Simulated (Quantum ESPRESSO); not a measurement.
# TiC (Fm-3m): zone-centre phonons

Which modes does TiC (Fm-3m) have at the zone centre?

Main program and level: Quantum ESPRESSO 7.5; DFT LDA, scalar-relativistic, plane waves, PseudoDojo norm-conserving pseudopotentials.

The database entry behind the starting cell differs from later determinations by our own check (0.1 to 0.3 % short, probably kX units), so it need not match the best structure at ambient conditions.

### Step 1. The starting structure

Symmetry: Fm-3m, No. 225, cubic system. The conventional cell has a = 4.319 Å, b = 4.319 Å, c = 4.319 Å, α = 90.00°, β = 90.00°, γ = 90.00°. Nearest to Ti lie 6 C at 2.16 Å. Nearest to C lie 6 Ti at 2.16 Å. Farther neighbours are not listed.

Structure file:

```
CELL_PARAMETERS angstrom
-2.15930 0.00000 2.15930
0.00000 2.15930 2.15930
-2.15930 2.15930 0.00000
ATOMIC_POSITIONS crystal
Ti 0.00000 0.00000 0.00000
C 0.50000 0.50000 0.50000
```

### Step 2. A probe with smearing

Before anything dear is run, a loose run with smearing shows whether this is a metal and how far the cell is from rest.

Contents of probe.in:

```
 &control
    calculation='scf',
    prefix='x',
    outdir='./tmp',
    pseudo_dir='./pseudo',
    tprnfor=.true.,
    tstress=.true.,
    verbosity='high',
 /
 &system
    ibrav=2,
    celldm(1)=8.16097124,
    nat=2,
    ntyp=2,
    ecutwfc=92.0,
    occupations='smearing',
    smearing='gaussian',
    degauss=0.01,
 /
 &electrons
    conv_thr=1.0d-07,
    mixing_beta=0.7,
    electron_maxstep=100,
 /
ATOMIC_SPECIES
 Ti     47.8670  Ti.upf
 C      12.0110  C.upf
ATOMIC_POSITIONS crystal
 Ti     0.000000000   0.000000000   0.000000000
 C      0.500000000   0.500000000   0.500000000
K_POINTS automatic
 8 8 8 0 0 0
```

Command:

```
> OMP_NUM_THREADS=1 mpirun -n 4 pw.x -nk 4 -in probe.in > probe.out
```

What it wrote:

```text
[banners, grids, parts of the stress and lines that vanish by symmetry left out]
Program PWSCF v.7.5
     bravais-lattice index     =            2
     lattice parameter (alat)  =       8.1610  a.u.
[...]
kinetic-energy cutoff     =      92.0000  Ry
     charge density cutoff     =     368.0000  Ry
     scf convergence threshold =      1.0E-07
[...]
Exchange-correlation= SLA  PW   NOGX NOGC
                           (   1   4   0   0   0   0   0)
[...]
48 Sym. Ops., with inversion, found
[...]
(     0          1          0      )
                  (     0          0          1      )
[...]
(  0.0000000  1.0000000  0.0000000 )
                  (  0.0000000  0.0000000  1.0000000 )
[...]
(     1          0         -1      )
                  (     0          0         -1      )
[...]
(  0.0000000 -1.0000000  0.0000000 )
[...]
(     0          1         -1      )
                  (     0          1          0      )
[...]
( -1.0000000  0.0000000  0.0000000 )
                  (  0.0000000  1.0000000  0.0000000 )
[...]
number of k points=    29  Gaussian smearing, width (Ry)=  0.0100
[...]
End of self-consistent calculation
[...]
the Fermi energy is    14.5222 ev
!    total energy              =    -130.89477326 Ry
[...]
convergence has been achieved in  12 iterations
[...]
atom    1 type  1   force =     0.00000000    0.00000000    0.00000000
     atom    2 type  2   force =     0.00000000    0.00000000    0.00000000
[...]
Total force =     0.000000     Total SCF correction =     0.000000
[...]
total   stress  (Ry/bohr**3)                   (kbar)     P=     -100.96
[...]
XML data file, charge density, pseudopotentials, collected wavefunctions

   JOB DONE.
```

It took 3.9 s on 4 MPI ranks of Arm Neoverse V2, shared host; 15 s of CPU time.

Read from the output:

| Property | Result |
| --- | --- |
| volume per atom | 10.07 Å³ |
| pressure | -10.10 GPa |
| gap on the k-mesh | 0 eV |

No gap opens on this mesh, so smearing is kept; the start stands at -10 GPa.

### Step 3. Relaxation

The relaxation runs at a cutoff a fifth above that of the response, since stress converges more slowly with the basis than frequencies do. Forces and stress are brought to rest with tight thresholds.

Contents of relax.in:

```
 &control
    calculation='vc-relax',
    prefix='x',
    outdir='./tmp',
    pseudo_dir='./pseudo',
    tprnfor=.true.,
    tstress=.true.,
    forc_conv_thr=2.0d-05,
    etot_conv_thr=1.0d-07,
    nstep=40,
 /
 &system
    ibrav=2,
    celldm(1)=8.16097124,
    nat=2,
    ntyp=2,
    ecutwfc=110,
    occupations='smearing',
    smearing='mv',
    degauss=0.02,
 /
 &electrons
    conv_thr=1.0d-11,
    mixing_beta=0.7,
    electron_maxstep=100,
 /
 &ions
 /
 &cell
    press_conv_thr=0.2,
 /
ATOMIC_SPECIES
 Ti     47.8670  Ti.upf
 C      12.0110  C.upf
ATOMIC_POSITIONS crystal
 Ti     0.000000000   0.000000000   0.000000000
 C      0.500000000   0.500000000   0.500000000
K_POINTS automatic
 14 14 14 0 0 0
```

Command:

```
> OMP_NUM_THREADS=1 mpirun -n 4 pw.x -nk 4 -in relax.in > relax.out
```

What it wrote:

```text
[banners, grids, parts of the stress and lines that vanish by symmetry left out]
[banner, memory and clock lines left out]
Program PWSCF v.7.5

[...]
kinetic-energy cutoff     =     110.0000  Ry
     charge density cutoff     =     440.0000  Ry
     scf convergence threshold =      1.0E-11
[...]
energy convergence thresh.=      1.0E-07
     force convergence thresh. =      2.0E-05
     press convergence thresh. =      2.0E-01
     Exchange-correlation= SLA  PW   NOGX NOGC
                           (   1   4   0   0   0   0   0)
[...]
48 Sym. Ops., with inversion, found
[...]
number of k points=   104  Marzari-Vanderbilt smearing, width (Ry)=  0.0200
[...]
End of self-consistent calculation
[...]
the Fermi energy is    14.5527 ev
!    total energy              =    -130.89482687 Ry
[...]
convergence has been achieved in  16 iterations
[...]
atom    1 type  1   force =    -0.00000000   -0.00000000    0.00000000
     atom    2 type  2   force =     0.00000000    0.00000000    0.00000000
     Total force =     0.000000     Total SCF correction =     0.000000
[...]
total   stress  (Ry/bohr**3)                   (kbar)     P=     -101.69
[...]
number of bfgs steps    =   0
[...]
CELL_PARAMETERS (alat=  8.16097124)
[...]
ATOMIC_POSITIONS (crystal)
Ti               0.0000000000       -0.0000000000        0.0000000000
C                0.5000000000        0.5000000000        0.5000000000
[...]
New effective cutoffs (rho, wfc):  454.20  113.90
[...]
End of self-consistent calculation
[...]
the Fermi energy is    15.4786 ev
!    total energy              =    -130.89645301 Ry
[...]
convergence has been achieved in  11 iterations
[...]
atom    1 type  1   force =     0.00000000    0.00000000   -0.00000000
     atom    2 type  2   force =     0.00000000    0.00000000    0.00000000
     Total force =     0.000000     Total SCF correction =     0.000000
[...]
total   stress  (Ry/bohr**3)                   (kbar)     P=       38.77
[...]
number of bfgs steps    =   1
[...]
CELL_PARAMETERS (alat=  8.16097124)
[...]
ATOMIC_POSITIONS (crystal)
Ti               0.0000000000       -0.0000000000        0.0000000000
C                0.5000000000        0.5000000000        0.5000000000
[...]
New effective cutoffs (rho, wfc):  449.93  112.83
[...]
End of self-consistent calculation
[...]
the Fermi energy is    15.2237 ev
!    total energy              =    -130.89667840 Ry
[...]
convergence has been achieved in  11 iterations
[...]
atom    1 type  1   force =     0.00000000   -0.00000000   -0.00000000
     atom    2 type  2   force =    -0.00000000    0.00000000    0.00000000
     Total force =     0.000000     Total SCF correction =     0.000000
[...]
total   stress  (Ry/bohr**3)                   (kbar)     P=       -2.24
[...]
number of bfgs steps    =   2
[...]
CELL_PARAMETERS (alat=  8.16097124)
[...]
ATOMIC_POSITIONS (crystal)
[...]
New effective cutoffs (rho, wfc):  450.17  112.89
[...]
End of self-consistent calculation
[...]
the Fermi energy is    15.2376 ev
!    total energy              =    -130.89667919 Ry
[...]
convergence has been achieved in   9 iterations
[...]
atom    1 type  1   force =     0.00000000    0.00000000   -0.00000000
     atom    2 type  2   force =    -0.00000000   -0.00000000    0.00000000
     Total force =     0.000000     Total SCF correction =     0.000000
[...]
total   stress  (Ry/bohr**3)                   (kbar)     P=       -0.05
[...]
number of bfgs steps    =   3
[...]
small trust_radius: resetting bfgs history
[...]
CELL_PARAMETERS (alat=  8.16097124)
[...]
ATOMIC_POSITIONS (crystal)
[...]
New effective cutoffs (rho, wfc):  450.17  112.89
[...]
End of self-consistent calculation
[...]
the Fermi energy is    15.2380 ev
!    total energy              =    -130.89667919 Ry
[...]
convergence has been achieved in   4 iterations
[...]
atom    1 type  1   force =     0.00000000    0.00000000    0.00000000
     atom    2 type  2   force =     0.00000000    0.00000000    0.00000000
     Total force =     0.000000     Total SCF correction =     0.000000
[...]
total   stress  (Ry/bohr**3)                   (kbar)     P=        0.02
[...]
bfgs converged in   5 scf cycles and   4 bfgs steps
[...]
End of BFGS Geometry Optimization
     Final enthalpy           =    -130.8966791868 Ry
     File ./tmp/x.bfgs deleted, as requested
[...]
CELL_PARAMETERS (alat=  8.16097124)
[...]
ATOMIC_POSITIONS (crystal)
Ti              -0.0000000000        0.0000000000       -0.0000000000
C                0.5000000000        0.5000000000        0.5000000000
[...]
Final scf calculation at the relaxed structure.
[...]
kinetic-energy cutoff     =     110.0000  Ry
     charge density cutoff     =     440.0000  Ry
     scf convergence threshold =      1.0E-13
[...]
press convergence thresh. =      2.0E-01
     Exchange-correlation= SLA  PW   NOGX NOGC
                           (   1   4   0   0   0   0   0)
[...]
48 Sym. Ops., with inversion, found
[...]
number of k points=   104  Marzari-Vanderbilt smearing, width (Ry)=  0.0200
[...]
c_bands:  1 eigenvalues not converged
     c_bands:  1 eigenvalues not converged
     c_bands:  1 eigenvalues not converged
[...]
End of self-consistent calculation
[...]
the Fermi energy is    15.2380 ev
!    total energy              =    -130.89667610 Ry
[...]
convergence has been achieved in  27 iterations
[...]
atom    1 type  1   force =    -0.00000000   -0.00000000   -0.00000000
     atom    2 type  2   force =     0.00000000    0.00000000    0.00000000
     Total force =     0.000000     Total SCF correction =     0.000000
[...]
total   stress  (Ry/bohr**3)                   (kbar)     P=        0.02
[...]
XML data file, charge density, pseudopotentials, collected wavefunctions
```

Run time: 92 s. Hardware: 4 MPI ranks; 6.1 min of CPU time.

Step by step:

| step | energy less that of the first step (eV) | largest force (eV/Å) | pressure (GPa) | volume (Å³) |
| --- | --- | --- | --- | --- |
| 1 | 0.0000 | 0.0000 | -10.17 | 20.14 |
| 2 | -0.0221 | 0.0000 | 3.88 | 19.11 |
| 3 | -0.0252 | 0.0000 | -0.22 | 19.38 |
| 4 | -0.0252 | 0.0000 | -0.01 | 19.37 |
| 5 | -0.0252 | 0.0000 | 0.00 | 19.37 |
| 6 | -0.0252 | 0.0000 | 0.00 | 19.37 |

| conventional cell, symmetrised | before | after | change |
| --- | --- | --- | --- |
| a (Å) | 4.319 | 4.263 | -1.3 % |
| b (Å) | 4.319 | 4.263 | -1.3 % |
| c (Å) | 4.319 | 4.263 | -1.3 % |
| volume (Å³/atom) | 10.07 | 9.68 | -3.8 % |

Final coordinates:

```
Ti C
1.0
    -2.13146    0.00000    2.13146
     0.00000    2.13146    2.13146
    -2.13146    2.13146    0.00000
Ti C
1 1
Direct
  0.00000 0.00000 0.00000
  0.50000 0.50000 0.50000
```

The last row of the table of steps is pw.x's closing run on a basis chosen anew for the final cell, so its energy can jump.

This step gave:

```
volume per atom : 9.683 Å³
pressure        : 0.002 GPa
```

The volume changes by -3.8 % from the cell with which this run began.

### Step 4. Ground state

Perturbation theory inherits every error of the wavefunctions, so the threshold is set near the limit of the arithmetic. Smearing stays on, as the first look found no gap above 0.3 eV.

Contents of scf.in:

```
 &control
    calculation='scf',
    prefix='x',
    outdir='./tmp',
    pseudo_dir='./pseudo',
    tprnfor=.true.,
    tstress=.true.,
 /
 &system
    ibrav=2,
    celldm(1)=8.05573428,
    nat=2,
    ntyp=2,
    ecutwfc=92.0,
    occupations='smearing',
    smearing='mv',
    degauss=0.02,
 /
 &electrons
    conv_thr=1.0d-12,
    mixing_beta=0.7,
    electron_maxstep=100,
 /
ATOMIC_SPECIES
 Ti     47.8670  Ti.upf
 C      12.0110  C.upf
ATOMIC_POSITIONS crystal
 Ti     0.000000000   0.000000000   0.000000000
 C      0.500000000   0.500000000   0.500000000
K_POINTS automatic
 16 16 16 0 0 0
```

Command:

```
> OMP_NUM_THREADS=1 mpirun -n 4 pw.x -nk 4 -in scf.in > scf.out
```

What it wrote:

```text
[banners, grids, parts of the stress and lines that vanish by symmetry left out]
[banner, memory and clock lines left out]
Program PWSCF v.7.5

[...]
kinetic-energy cutoff     =      92.0000  Ry
     charge density cutoff     =     368.0000  Ry
     scf convergence threshold =      1.0E-12
[...]
Exchange-correlation= SLA  PW   NOGX NOGC
                           (   1   4   0   0   0   0   0)
[...]
48 Sym. Ops., with inversion, found
[...]
number of k points=   145  Marzari-Vanderbilt smearing, width (Ry)=  0.0200
[...]
End of self-consistent calculation
[...]
the Fermi energy is    15.2508 ev
!    total energy              =    -130.89666318 Ry
[...]
convergence has been achieved in  20 iterations
[...]
atom    1 type  1   force =    -0.00000000    0.00000000   -0.00000000
     atom    2 type  2   force =     0.00000000    0.00000000    0.00000000
     Total force =     0.000000     Total SCF correction =     0.000000
[...]
total   stress  (Ry/bohr**3)                   (kbar)     P=        0.15
[...]
XML data file, charge density, pseudopotentials, collected wavefunctions
```

Elapsed: 26 s, on 4 MPI ranks.

Numbers from this step:

- pressure: 0.015 GPa

The cell stands at 0.015 GPa, close enough for phonons.

### Step 5. Linear response at Γ

At q = 0 one unit cell holds all displacements; symmetry groups them into irreducible representations that are solved one by one. With smeared occupations no response to a homogeneous field can be asked.

Contents of ph.in:

```
phonons
 &inputph
    prefix='x',
    outdir='./tmp',
    fildyn='g.dyn',
    tr2_ph=1.0d-18,
    alpha_mix(1)=0.4,
    nmix_ph=8,
 /
0.000000000000 0.000000000000 0.000000000000
```

Command:

```
> OMP_NUM_THREADS=1 mpirun -n 4 ph.x -nk 4 -in ph.in > ph.out
```

What it wrote:

```text
[banners, grids, parts of the stress and lines that vanish by symmetry left out]
[banner, memory and clock lines left out]
Program PHONON v.7.5

     ./tmp/x.save/

     IMPORTANT: XC functional enforced from input :
     Exchange-correlation= PW
                           (   1   4   0   0   0   0   0)
     Any further DFT definition will be discarded
     Please, verify this is what you really want

     G-vector sticks info

     Reading collected, re-writing distributed wavefunctions in ./tmp/

     Number and degeneracy of irreps per q-point
       N         xq(1)         xq(2)         xq(3)   N irreps
       1   0.000000000   0.000000000   0.000000000       2
        3   3

     Calculation of q =    0.0000000   0.0000000   0.0000000

     phonons

     bravais-lattice index     =            2
     lattice parameter (alat)  =       8.0557  a.u.
     unit-cell volume          =     130.6939 (a.u.)^3
     number of atoms/cell      =            2
     number of atomic types    =            2
     kinetic-energy cut-off    =      92.0000  Ry
     charge density cut-off    =     368.0000  Ry
     convergence threshold     =      1.0E-18
     beta                      =       0.4000
     number of iterations used =            8
     Exchange-correlation= PW
                           (   1   4   0   0   0   0   0)

     celldm(1)=    8.05573  celldm(2)=    0.00000  celldm(3)=    0.00000
     celldm(4)=    0.00000  celldm(5)=    0.00000  celldm(6)=    0.00000

     crystal axes: (cart. coord. in units of alat)
               a(1) = ( -0.5000  0.0000  0.5000 )
               a(2) = (  0.0000  0.5000  0.5000 )
               a(3) = ( -0.5000  0.5000  0.0000 )

     reciprocal axes: (cart. coord. in units 2 pi/alat)
               b(1) = ( -1.0000 -1.0000  1.0000 )
               b(2) = (  1.0000  1.0000  1.0000 )
               b(3) = ( -1.0000  1.0000 -1.0000 )

     Atoms inside the unit cell:

     Cartesian axes

     site n.  atom      mass           positions (alat units)
        1  Ti     47.8670   tau(    1) = (    0.00000    0.00000    0.00000  )
        2  C      12.0110   tau(    2) = (   -0.50000    0.50000    0.50000  )

     Computing dynamical matrix for
                    q = (   0.0000000   0.0000000   0.0000000 )

     49 Sym.Ops. (with q -> -q+G )

     G cutoff =  604.9206  (  15593 G-vectors)     FFT grid: ( 36, 36, 36)

     number of k points=   145  Marzari-Vanderbilt smearing, width (Ry)=  0.0200

     PseudoPot. # 1 for Ti read from file:
     ./pseudo/Ti.upf
     Pseudo is Norm-conserving + core correction, Zval = 12.0
     Using radial grid of 1568 points,  6 beta functions with:
                l(1) =   0
                l(2) =   0
                l(3) =   1
                l(4) =   1
                l(5) =   2
                l(6) =   2

     PseudoPot. # 2 for C  read from file:
     ./pseudo/C.upf
     Pseudo is Norm-conserving + core correction, Zval =  4.0
     Using radial grid of 1234 points,  4 beta functions with:
                l(1) =   0
                l(2) =   0
                l(3) =   1
                l(4) =   1

     Mode symmetry, O_h (m-3m)  point group:

     Atomic displacements:
     There are    2 irreducible representations

     Representation     1      3 modes -  To be done

     Representation     2      3 modes -  To be done

     Alpha used in Ewald sum =   2.8000

     Representation #   1 modes #   1   2   3

     Self-consistent Calculation
      iter #   1   av.it.:   7.5
      thresh= 1.000E-02 alpha_mix =  0.400 |ddv_scf|^2 =  2.032E-07
      iter #   2   av.it.:  13.9
      thresh= 4.507E-05 alpha_mix =  0.400 |ddv_scf|^2 =  2.481E-08
      iter #   3   av.it.:  14.2
      thresh= 1.575E-05 alpha_mix =  0.400 |ddv_scf|^2 =  3.983E-10
      iter #   4   av.it.:  14.2
      thresh= 1.996E-06 alpha_mix =  0.400 |ddv_scf|^2 =  2.762E-11
      iter #   5   av.it.:  14.4
      thresh= 5.255E-07 alpha_mix =  0.400 |ddv_scf|^2 =  9.790E-14
      iter #   6   av.it.:  13.8
      thresh= 3.129E-08 alpha_mix =  0.400 |ddv_scf|^2 =  2.601E-14
      iter #   7   av.it.:  14.6
      thresh= 1.613E-08 alpha_mix =  0.400 |ddv_scf|^2 =  4.438E-17
      iter #   8   av.it.:  15.3
      thresh= 6.662E-10 alpha_mix =  0.400 |ddv_scf|^2 =  9.556E-19

     End of self-consistent calculation

     Convergence has been achieved

     Representation #   2 modes #   4   5   6

     Self-consistent Calculation
      iter #   1   av.it.:   9.7
      thresh= 1.000E-02 alpha_mix =  0.400 |ddv_scf|^2 =  4.584E-06
      iter #   2   av.it.:  13.9
      thresh= 2.141E-04 alpha_mix =  0.400 |ddv_scf|^2 =  2.817E-07
      iter #   3   av.it.:  14.1
      thresh= 5.307E-05 alpha_mix =  0.400 |ddv_scf|^2 =  4.370E-09
      iter #   4   av.it.:  15.1
      thresh= 6.610E-06 alpha_mix =  0.400 |ddv_scf|^2 =  2.751E-11
      iter #   5   av.it.:  14.3
      thresh= 5.245E-07 alpha_mix =  0.400 |ddv_scf|^2 =  4.594E-12
      iter #   6   av.it.:  14.6
      thresh= 2.143E-07 alpha_mix =  0.400 |ddv_scf|^2 =  1.547E-13
      iter #   7   av.it.:  15.2
      thresh= 3.933E-08 alpha_mix =  0.400 |ddv_scf|^2 =  1.310E-16
      iter #   8   av.it.:  13.8
      thresh= 1.144E-09 alpha_mix =  0.400 |ddv_scf|^2 =  3.504E-17
      iter #   9   av.it.:  14.5
      thresh= 5.920E-10 alpha_mix =  0.400 |ddv_scf|^2 =  7.437E-20

     End of self-consistent calculation

     Convergence has been achieved

     Number of q in the star =    1
     List of q in the star:
          1   0.000000000   0.000000000   0.000000000

     Diagonalizing the dynamical matrix

     q = (    0.000000000   0.000000000   0.000000000 )

 **************************************************************************
     freq (    1) =      -0.020934 [THz] =      -0.698294 [cm-1]
     freq (    2) =      -0.020934 [THz] =      -0.698294 [cm-1]
     freq (    3) =      -0.020934 [THz] =      -0.698294 [cm-1]
     freq (    4) =      16.553489 [THz] =     552.164973 [cm-1]
     freq (    5) =      16.553489 [THz] =     552.164973 [cm-1]
     freq (    6) =      16.553489 [THz] =     552.164973 [cm-1]
 **************************************************************************

     Mode symmetry, O_h (m-3m)  point group:

     freq (   1-   3) =         -0.7  [cm-1]   --> T_1u G_15  G_4- I
     freq (   4-   6) =        552.2  [cm-1]   --> T_1u G_15  G_4- I
```

It took 3.3 min on 4 MPI ranks.

This step gave:

```yaml
largest_acoustic_frequency_at_the_zone_centre_before_the_sum_rule: -0.7 cm⁻¹
highest_optical_zone_centre_mode_no_lo_to_term: 552.2 cm⁻¹
lowest_optical_zone_centre_mode: 552.2 cm⁻¹
```

The acoustic modes at Γ come out as far as 0.7 cm⁻¹ from zero, where they should vanish, a small numerical error.

[end of part 1 of 3]

[Host names and launcher messages were left out of these logs when they were recorded.]

[Logs are printed without paths, hosts, clocks, repeated set-up lines and the standing remarks that a program may print on its own settings, such as how far it seeks lower states.]

[Hosts, paths, dates, database ids (printed as entryN), source tags and the programs' standing remarks are cut or masked in the printed files.]
